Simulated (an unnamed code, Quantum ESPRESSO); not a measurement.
## AlN [001], zinc blende: pulling along c

The c axis is held at a set length while the cell relaxes sideways. How do the lateral strain and the stress follow? The strained cell has c along the load; unstrained it is a = 3.0967 Å, b = 3.0967 Å, c = 4.3793 Å, α = 90.00°, β = 90.00°, γ = 90.00°, with 4 atoms.

Calculated with Quantum ESPRESSO 7.5, PBEsol, GBRV 1.5 ultrasoft potentials, cutoff 680 eV, Fermi–Dirac smearing 0.02 eV, k-mesh 9×9×6, no spin polarisation, no spin-orbit coupling.

Relaxed positions at 0 %:

```csv
atom,x,y,z
Al,0.0000,0.0000,0.0000
Al,0.5000,0.5000,0.5000
N,0.5000,0.0000,0.7500
N,0.0000,0.5000,0.2500
```

| ε_c (%) | a (Å) | c (Å) | ε_a (%) | σ (GPa, tension positive) |
| --- | --- | --- | --- | --- |
| −3 | 3.1313 | 4.2480 | 1.118 | −4.62 |
| −2 | 3.1194 | 4.2918 | 0.735 | −3.22 |
| −1 | 3.1078 | 4.3355 | 0.361 | −1.68 |
| 0 | 3.0967 | 4.3793 | 0.000 | 0.01 |
| 2 | 3.0754 | 4.4669 | −0.687 | 3.77 |
| 3 | 3.0654 | 4.5107 | −1.010 | 5.85 |

**Question.** Fit both responses and give the free strain and the stress at +1 %, a row left out above.

Least squares with y = y0 + y1 ε + y2 ε² (ε in %) gives ε_a = 0.000 + (−0.3549) ε + (0.0060) ε² and σ = 0.00 + (1.746) ε + (0.068) ε² GPa. The linear terms put the ratio of free to applied strain at −0.355 and the Young modulus at 175 GPa.

At +1 % the free strain comes out as −0.349 %. The run itself gives −0.348 %, so the estimate misses by 0.001 %, a rounding's worth.

The stress comes out as 1.82 GPa. The run itself gives 1.82 GPa, so the estimate misses by 0.00 GPa, a rounding's worth.

Along a cube axis ν = C12/(C11 + C12) and Y = (C11 − C12)(C11 + 2C12)/(C11 + C12), so C11 = Y(1 − ν)/[(1 + ν)(1 − 2ν)] = 286 GPa and C12 = 158 GPa.

The positive ε² term means that the crystal stiffens in tension.

The same fit over all rows at other levels or in other programs gives the strain ratio = −0.354 with PBEsol (Quantum ESPRESSO, PseudoDojo) and −0.354 with PBEsol (unnamed code).

Wall times in the study that this comes from, which may hold more runs than are used here (PBEsol, AlN), on shared hosts:

| program | run | atoms | k-mesh | cutoff | hardware | runs | wall time |
| --- | --- | --- | --- | --- | --- | --- | --- |
| unnamed code | cell relaxation | 2 | 11×11×11 | 600 eV | 4 threads of Arm Neoverse V1 | 1 | 2.3 s |
| unnamed code | cell relaxation and bands | 4 | 9×9×6 | 600 eV | 4 threads of Arm Neoverse V1 | 7 | 7 to 9.8 s each |

[Logs are printed without paths, hosts, clocks, repeated set-up lines and the standing remarks that a program may print on its own settings, such as how far it seeks lower states.]
